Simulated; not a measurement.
## Simulated STM of Fe monolayer on V(110), started ferromagnetic

Aim: Tersoff-Hamann images and vacuum spectra of Fe monolayer on V(110), started ferromagnetic.

Program: an electronic-structure code. Level of theory: plane-wave DFT, PBE, built-in PAW, in the first sound run; inputs show where later runs differ. Results are calculated unless marked as measured.

Most raw output is cut from this account.

### Step 1. The starting structure

The cell holds 10 atoms: 8 V and 2 Fe. Cell: a = 4.271 Å, b = 3.020 Å, c = 25.366 Å, α = 90.0°, β = 90.0°, γ = 90.0°. Vacuum lies along c.

Structure file:

```cif
data_structure
_symmetry_space_group_name_H-M 'P 1'
_symmetry_Int_Tables_number 1
_cell_length_a 4.2709
_cell_length_b 3.0200
_cell_length_c 25.3660
_cell_angle_alpha 90.000
_cell_angle_beta 90.000
_cell_angle_gamma 90.000
_cell_volume 327.18
loop_
_atom_site_label
_atom_site_type_symbol
_atom_site_fract_x
_atom_site_fract_y
_atom_site_fract_z
_atom_site_occupancy
V1 V 0.00000 0.00000 0.33509 1
V2 V 0.50000 0.50000 0.33509 1
V3 V 0.00000 0.50000 0.41928 1
V4 V 0.50000 0.00000 0.41928 1
V5 V 0.00000 0.00000 0.50347 1
V6 V 0.50000 0.50000 0.50347 1
V7 V 0.00000 0.50000 0.58765 1
V8 V 0.50000 0.00000 0.58765 1
Fe9 Fe 0.00000 0.00000 0.66491 1
Fe10 Fe 0.50000 0.50000 0.66491 1
```

### Step 2. Relaxing the slab

The structure is relaxed first, because levels and dipoles at a surface follow the positions of the outer atoms.

The input, input.yaml:

```yaml
crystal:
  lattice:
    - [4.2709249584, 0.0, 0.0]
    - [0.0, 3.02, 0.0]
    - [0.0, 0.0, 25.3659883008]
  atoms:
    - { symbol: V, position: [0.0, 0.0, 0.3350943752] }
    - { symbol: V, position: [0.5, 0.5, 0.3350943752] }
    - { symbol: V, position: [0.0, 0.5, 0.4192804299] }
    - { symbol: V, position: [0.5, 0.0, 0.4192804299] }
    - { symbol: V, position: [0.0, 0.0, 0.5034664846] }
    - { symbol: V, position: [0.5, 0.5, 0.5034664846] }
    - { symbol: V, position: [0.0, 0.5, 0.5876525393] }
    - { symbol: V, position: [0.5, 0.0, 0.5876525393] }
    - { symbol: Fe, position: [0.0, 0.0, 0.6649056248], spin: 3.0 }
    - { symbol: Fe, position: [0.5, 0.5, 0.6649056248], spin: 3.0 }
magnetization:
  spin_polarized: true
kpoints:
  mp_grid: { grid: [7, 9, 1] }
hamiltonian:
  xc: pbe
scf:
  occupations: { method: fermi_dirac, width: 0.1 }
  convergence: { dr2_threshold: 1.0e-08 }
efield:
  axis: 3
  dipole_correction: true
  ramp_position: 0.97
  ramp_width: 0.06
relax:
  f_tol: 0.015
  max_steps: 90
  constraints: [{ sites: [0, 1, 2, 3] }]
output:
  write_potential: true
  write_density: true
  volumetric_format: npy
```

Started as:

```console
$ dft run input.yaml --threads 4 --pin off --max-ram 6144MiB --backend cpu --events-out ev --progress --plain --runs-dir out
```

Wall time 3.9 min (4 threads of Arm Neoverse V2, shared host); peak memory 1.4 GiB; 15 min of CPU time.

Step by step:

```csv
step,energy less that of the first step (eV),largest force component (eV/Å)
1,0.0000,0.4474
2,-0.0554,0.2702
3,-0.0749,0.0278
4,-0.0751,0.0175
5,-0.0752,0.0005
```

The run keeps the 8 symmetry operations that it works with, so distortions that break them were not tested.

The atoms that moved most (Å):

```csv
atom,dx,dy,dz,length
Fe10,0.000,0.000,-0.202,0.202
Fe9,0.000,0.000,-0.202,0.202
V7,0.000,0.000,-0.093,0.093
V8,0.000,0.000,-0.093,0.093
V5,0.000,0.000,-0.068,0.068
V6,0.000,0.000,-0.068,0.068
```

This step gave:

```
energy at zero smearing        : -32256.5402 eV
total moment                   : 3.261 μB
work function, upper face      : 4.312 eV
work function, lower face      : 4.791 eV
dipole along the normal        : 0.03412 e·Å
step between the vacuum levels : -0.4786 eV
```

Site moment by atom:

```csv
atom,site moment (μB)
V1,-0.02
V2,-0.02
V3,-0.02
V4,-0.02
V5,0.01
V6,0.01
V7,-0.34
V8,-0.34
Fe9,2.11
Fe10,2.11
```

The relaxation took 5 steps and lowered the energy by 0.075 eV; the largest force on the free atoms ends at 4.6e-4 eV/Å.

The work function of the upper face is 4.31 eV.

### Step 3. Band densities for the images

This step: plane-wave DFT, PBE, built-in PAW; Tersoff-Hamann images.

In the Tersoff-Hamann model the current follows the density of the states between the Fermi level and the bias, at the tip's place. That density is a faint tail, so the mesh is dense, empty bands are added and converged tightly, and narrow windows give the spectrum.

The input, input.yaml:

```yaml
crystal:
  lattice:
    - [4.2709249584, 0.0, 0.0]
    - [0.0, 3.02, 0.0]
    - [0.0, 0.0, 25.3659883008]
  atoms:
    - { symbol: V, position: [0.0, 0.0, 0.3350943752] }
    - { symbol: V, position: [0.5, 0.5, 0.3350943752] }
    - { symbol: V, position: [0.0, 0.5, 0.4192804299] }
    - { symbol: V, position: [0.5, 0.0, 0.4192804299] }
    - { symbol: V, position: [0.0, 0.0, 0.5008022575] }
    - { symbol: V, position: [0.5, 0.5, 0.5008022575] }
    - { symbol: V, position: [0.0, 0.5, 0.5839945127] }
    - { symbol: V, position: [0.5, 0.0, 0.5839945127] }
    - { symbol: Fe, position: [0.0, 0.0, 0.6569284559], spin: 3.0 }
    - { symbol: Fe, position: [0.5, 0.5, 0.6569284559], spin: 3.0 }
magnetization:
  spin_polarized: true
kpoints:
  mp_grid: { grid: [14, 20, 1] }
hamiltonian:
  xc: pbe
scf:
  occupations: { method: fermi_dirac, width: 0.05 }
  convergence: { dr2_threshold: 1.0e-09 }
  n_extra_bands: 22
efield:
  axis: 3
  dipole_correction: true
  ramp_position: 0.97
  ramp_width: 0.06
output:
  band_densities:
    - { e_range: [-0.3, 0] }
    - { e_range: [-1.0, 0] }
    - { e_range: [-2.0, 0] }
    - { e_range: [0, 0.3] }
    - { e_range: [0, 1.0] }
    - { e_range: [0, 2.0] }
    - { e_range: [-2.0, -1.8] }
    - { e_range: [-1.8, -1.6] }
    - { e_range: [-1.6, -1.4] }
    - { e_range: [-1.4, -1.2] }
    - { e_range: [-1.2, -1.0] }
    - { e_range: [-1.0, -0.8] }
    - { e_range: [-0.8, -0.6] }
    - { e_range: [-0.6, -0.4] }
    - { e_range: [-0.4, -0.2] }
    - { e_range: [-0.2, 0.0] }
    - { e_range: [0.0, 0.2] }
    - { e_range: [0.2, 0.4] }
    - { e_range: [0.4, 0.6] }
    - { e_range: [0.6, 0.8] }
    - { e_range: [0.8, 1.0] }
    - { e_range: [1.0, 1.2] }
    - { e_range: [1.2, 1.4] }
    - { e_range: [1.4, 1.6] }
    - { e_range: [1.6, 1.8] }
    - { e_range: [1.8, 2.0] }
  band_residual_tolerance: 0.0001
  dos: { projected: true, e_range: [-5, 4] }
  write_potential: true
  write_density: true
  volumetric_format: npy
```

It took 7 min on 4 threads; peak memory 4.9 GiB; 27 min of CPU time.

This step gave:

| Property | Result |
| --- | --- |
| energy at zero smearing | -32256.5429 eV |
| total moment | 3.178 μB |
| work function, upper face | 4.321 eV |
| work function, lower face | 4.827 eV |
| dipole along the normal | 0.03606 e·Å |
| decay constant at -0.3 V | 1.126 Å⁻¹ |
| decay constant at -1 V | 1.151 Å⁻¹ |
| decay constant at -2 V | 1.179 Å⁻¹ |
| decay constant at +0.3 V | 1.063 Å⁻¹ |
| decay constant at +1 V | 1.028 Å⁻¹ |
| decay constant at +2 V | 0.9487 Å⁻¹ |
| step between the vacuum levels | -0.5059 eV |

Tip height over the top atom over a1 and a2. Constant current at the density 1.100e-04 e/Å^3, sample bias +0.3 V, tip polarisation 0.4 along the up spin.

Ten even steps from '0' (2.993 Å) to '9' (3.006 Å):
```
001357899976321012367999875310
001357999976321012367999975310
002357999976321012367999975320
002367999976321012367999976320
012367999976321012367999976321
012367999976321012367999976321
012367999976321012367999976321
012367999976320002367999976321
012367999975320002357999976321
012367999975310001357999976321
012367999875310001357899976321
012367999875310001357899976321
012367999875310001357899976321
012367999975310001357999976321
012367999975320002357999976321
012367999976320002367999976321
012367999976321012367999976321
012367999976321012367999976321
012367999976321012367999976321
002367999976321012367999976320
002357999976321012367999975320
001357999976321012367999975310
001357899976321012367999875310
001357899976321012367999875310
```
Columns: a1 from 0 to 0.967; rows upwards: a2 from 0 to 0.958.

Tip height over the top atom over a1 and a2. Constant current at the density 2.245e-03 e/Å^3, sample bias +2 V, tip polarisation 0.4 along the up spin.

Ten even steps from '_' (2.976 Å) to '@' (3.026 Å):
```
@@@@@@%%####++==----::..______________..::----==++####%%@@@@
@@@@%%%%##**++====--::....__________....::--====++**##%%%%@@
%%%%%%####**++====--::::::..........::::::--====++**####%%%%
######****++++====------::::::::::::::------====++++****####
******++++++==========----==========----==========++++++****
++++++++================++++++++++++++================++++++
======----==========++++++**********++++++==========----====
::::::::------====++++****##########****++++====------::::::
......::::::--====++**####%%%%%%%%%%####**++====--::::::....
______....::--====++**##%%%%@@@@@@%%%%##**++====--::....____
________..::----==++####%%@@@@@@@@@@%%####++==----::..______
________..::::--++++##%%%%@@@@@@@@@@%%%%##++++--::::..______
________..::----==++####%%@@@@@@@@@@%%####++==----::..______
______....::--====++**##%%%%@@@@@@%%%%##**++====--::....____
......::::::--====++**####%%%%%%%%%%####**++====--::::::....
::::::::------====++++****##########****++++====------::::::
======----==========++++++**********++++++==========----====
++++++++================++++++++++++++================++++++
******++++++==========----==========----==========++++++****
######****++++====------::::::::::::::------====++++****####
%%%%%%####**++====--::::::..........::::::--====++**####%%%%
@@@@%%%%##**++====--::....__________....::--====++**##%%%%@@
@@@@@@%%####++==----::..______________..::----==++####%%@@@@
@@@@@@%%%%##++++--::::..______________..::::--++++##%%%%@@@@
```
Columns: a1 from 0 to 0.967; rows upwards: a2 from 0 to 0.958.

Tip height over the top atom over a1 and a2. Constant current at the density 1.612e-04 e/Å^3, sample bias -0.3 V.

Ten even steps from '0' (2.968 Å) to '9' (3.015 Å):
```
001235678999999999999987653210
001245678999999999999987654210
112345788999888888899988754321
223456788888877777888888765432
344567788887766666778888776544
555677888877655555677888877655
666778888776544344567788887766
777888888765432223456788888877
888899988754321112345788999888
999999987654210001245678999999
999999987653210001235678999999
999999987653210001235678999999
999999987653210001235678999999
999999987654210001245678999999
888899988754321112345788999888
777888888765432223456788888877
666778888776544344567788887766
555677888877655555677888877655
344567788887766666778888776544
223456788888877777888888765432
112345788999888888899988754321
001245678999999999999987654210
001235678999999999999987653210
001235678999999999999987653210
```
Columns: a1 from 0 to 0.967; rows upwards: a2 from 0 to 0.958.

Tip height over the top atom over a1 and a2. Constant current at the density 3.367e-04 e/Å^3, sample bias -1 V, tip polarisation 0.4 along the up spin.

Ten even steps from '0' (2.985 Å) to '9' (3.013 Å):
```
000122356678899999887665322100
011123355678889998887655332111
112223455677888888877655432221
223334455667777777776655443332
334444555566666666666555544443
555555555555555555555555555555
666666555544443334444555566666
777776655443332223334455667777
888877655432221112223455677888
998887655332111011123355678889
999887665322100000122356678899
999987665322100000122356678999
999887665322100000122356678899
998887655332111011123355678889
888877655432221112223455677888
777776655443332223334455667777
666666555544443334444555566666
555555555555555555555555555555
334444555566666666666555544443
223334455667777777776655443332
112223455677888888877655432221
011123355678889998887655332111
000122356678899999887665322100
000122356678999999987665322100
```
Columns: a1 from 0 to 0.967; rows upwards: a2 from 0 to 0.958.

Density over a1 and a2. Constant height 5 Å over the top atom, sample bias -2 V.

Ten even steps from '0' (5.92 × 1e-6 e/Å³) to '9' (6.03 × 1e-6 e/Å³):
```
001234567889999999998876543210
011234567888999999988876543211
122345567788889998888776554322
333455667778888888887776655433
445556667777777777777776665554
666666666666666666666666666666
777777776665554445556667777777
888887776655433333455667778888
998888776554322122345567788889
999988876543211011234567888999
999998876543210001234567889999
999998876543200000234567889999
999998876543210001234567889999
999988876543211011234567888999
998888776554322122345567788889
888887776655433333455667778888
777777776665554445556667777777
666666666666666666666666666666
445556667777777777777776665554
333455667778888888887776655433
122345567788889998888776554322
011234567888999999988876543211
001234567889999999998876543210
000234567889999999998876543200
```
Columns: a1 from 0 to 0.967; rows upwards: a2 from 0 to 0.958.

The local density of states 4 A over the top atom by energy, zero at the Fermi level; values in e/(Å³ eV):

```csv
energy (eV),mean over the cell,over the first top atom,over the second top atom,over Fe (atom 9),over V (atom 7)
-1.90,2.1e-5,2.1e-5,2.1e-5,2.1e-5,2.2e-5
-1.70,1.8e-5,1.8e-5,1.8e-5,1.8e-5,1.7e-5
-1.50,8.6e-6,8.6e-6,8.6e-6,8.6e-6,8.6e-6
-1.30,2.4e-5,2.4e-5,2.4e-5,2.4e-5,2.4e-5
-1.10,1.2e-5,1.1e-5,1.1e-5,1.1e-5,1.2e-5
-0.90,2.1e-5,2.0e-5,2.0e-5,2.0e-5,2.1e-5
-0.70,3.6e-5,3.5e-5,3.5e-5,3.5e-5,3.7e-5
-0.50,6.4e-5,6.2e-5,6.2e-5,6.2e-5,6.6e-5
-0.30,5.8e-5,5.6e-5,5.6e-5,5.6e-5,6.0e-5
-0.10,6.0e-5,5.9e-5,5.9e-5,5.9e-5,6.1e-5
0.10,5.0e-5,4.9e-5,4.9e-5,4.9e-5,5.0e-5
0.30,1.0e-4,1.0e-4,1.0e-4,1.0e-4,1.0e-4
0.50,2.0e-4,2.0e-4,2.0e-4,2.0e-4,2.0e-4
0.70,2.0e-4,2.0e-4,2.0e-4,2.0e-4,1.9e-4
0.90,1.4e-4,1.4e-4,1.4e-4,1.4e-4,1.3e-4
1.10,2.4e-4,2.4e-4,2.4e-4,2.4e-4,2.4e-4
1.30,3.2e-4,3.2e-4,3.2e-4,3.2e-4,3.2e-4
1.50,1.6e-4,1.7e-4,1.7e-4,1.7e-4,1.6e-4
1.70,1.7e-4,1.7e-4,1.7e-4,1.7e-4,1.7e-4
1.90,1.8e-4,1.9e-4,1.9e-4,1.9e-4,1.8e-4
```

Spin polarisation of the vacuum states at 4 A against energy, zero at the Fermi level:

```csv
energy (eV),mean over the cell,over the first top atom,over the second top atom,over Fe (atom 9),over V (atom 7)
-1.90,0.969,0.969,0.969,0.969,0.967
-1.70,0.949,0.950,0.950,0.950,0.944
-1.50,0.411,0.436,0.436,0.436,0.387
-1.30,0.590,0.616,0.616,0.616,0.565
-1.10,-0.315,-0.280,-0.280,-0.280,-0.353
-0.90,-0.766,-0.756,-0.756,-0.756,-0.780
-0.70,-0.853,-0.842,-0.842,-0.842,-0.856
-0.50,-0.876,-0.864,-0.864,-0.864,-0.885
-0.30,-0.756,-0.737,-0.737,-0.737,-0.769
-0.10,-0.618,-0.604,-0.604,-0.604,-0.624
0.10,-0.468,-0.454,-0.454,-0.454,-0.472
0.30,-0.331,-0.328,-0.328,-0.328,-0.330
0.50,0.00723,0.0112,0.0112,0.0112,0.00631
0.70,0.0880,0.0863,0.0863,0.0863,0.0928
0.90,-0.0451,-0.0506,-0.0506,-0.0506,-0.0385
1.10,0.329,0.322,0.322,0.322,0.335
1.30,-0.102,-0.106,-0.106,-0.106,-0.0993
1.50,-0.163,-0.173,-0.173,-0.173,-0.156
1.70,-0.159,-0.170,-0.170,-0.170,-0.152
1.90,0.185,0.162,0.162,0.162,0.205
```

States from -1 to 0 eV. Planar mean of the window's density against height over the top atom:

```csv
height over the top atom (Å),planar mean of the window's density (e/Å³)
1.50,0.0131
1.75,0.00769
2.00,0.00443
2.25,0.00254
2.50,0.00145
2.75,8.2e-4
3.00,4.7e-4
3.25,2.7e-4
3.50,1.5e-4
3.75,8.5e-5
4.00,4.8e-5
4.25,2.7e-5
4.50,1.5e-5
4.75,8.4e-6
5.00,4.7e-6
5.25,2.6e-6
5.50,1.5e-6
5.75,8.1e-7
6.00,4.5e-7
6.25,2.5e-7
6.50,1.4e-7
6.75,7.9e-8
7.00,4.4e-8
```

Projected DOS per atom over height of the atomic layer and energy from the Fermi level. Layers: V2 V2 V2 V2 Fe2 from below.

Ten even steps from '0' (0.07 states/eV) to '9' (2.96 states/eV), each cell a mean:
```
99792
86573
53245
52145
31135
41222
53323
85555
85646
77636
56637
22359
32237
34326
24348
12233
11145
00124
00012
00000
00000
00000
```
Columns: height of the atomic layer (Å) from 8.5 to 16.7 (not evenly spaced); rows upwards: energy from the Fermi level (eV) from -4.97 to 2.31.

Site moment by atom:

```csv
atom,site moment (μB)
V1,-0.03
V2,-0.03
V3,-0.02
V4,-0.02
V5,-0.01
V6,-0.01
V7,-0.35
V8,-0.35
Fe9,2.12
Fe10,2.12
```

Spin density in the ca plane at fractional y = 0.000, with atoms of V and Fe within 0.2 Å of it.

Ten even steps from '0' (-0.4 e/Å³) to '9' (4.2 e/Å³), each cell a mean:
```
00000000000000000000000156310000000000000000
00000000000000000000000111100000000000000000
00000000000000000000000000000000000000000000
00000000000000000000000000000000000000000000
00000000000000000000000000000000000000000000
00000000000000000000000000000000000000000000
00000000000000000000000000000000000000000000
00000000000000000000000000000000000000000000
00000000000000000000000011000000000000000000
00000000000000000000000123210000000000000000
00000000000000000000000279410000000000000000
```
Columns run along c (16.0 Å, from fractional 0.31 to 0.94 of the cell), rows up along a (4.3 Å). Atoms in or near the plane, at fractional coordinates: V at (0.34, 0.00), V at (0.42, 0.50), V at (0.50, 0.00), V at (0.58, 0.50), Fe at (0.66, 0.00).

Band density in the ca plane at fractional y = 0.000, with atoms of V and Fe within 0.2 Å of it.

Ten steps, logarithmic in the rise over the least value, from '0' (0.00 × 1e-1 Å⁻³) to '9' (7.83 × 1e-1 Å⁻³), each cell a mean:
```
46875322222346763222111589631000000000000000
33542212222224532222211245421000000000000000
23321112222222222223321122221000000000000000
22222113432222222224531112221000000000000000
23222236764332223347753111211000000000000000
23222247875332223457864211211000000000000000
22222224652222222336642112211000000000000000
22221112332222222223421112221000000000000000
23332112222223322222211123321000000000000000
34664222222225642222111367531000000000000000
47986322222357874222111599731000000000000000
```
Columns run along c (16.0 Å, from fractional 0.31 to 0.94 of the cell), rows up along a (4.3 Å). Atoms in or near the plane, at fractional coordinates: V at (0.34, 0.00), V at (0.42, 0.50), V at (0.50, 0.00), V at (0.58, 0.50), Fe at (0.66, 0.00).

[end of part 1 of 2]

[Logs are printed without paths, hosts, clocks, repeated set-up lines and the standing remarks that a program may print on its own settings, such as how far it seeks lower states.]

[Hosts, paths, dates, database ids (printed as entryN), source tags and the programs' standing remarks are cut or masked in the printed files.]
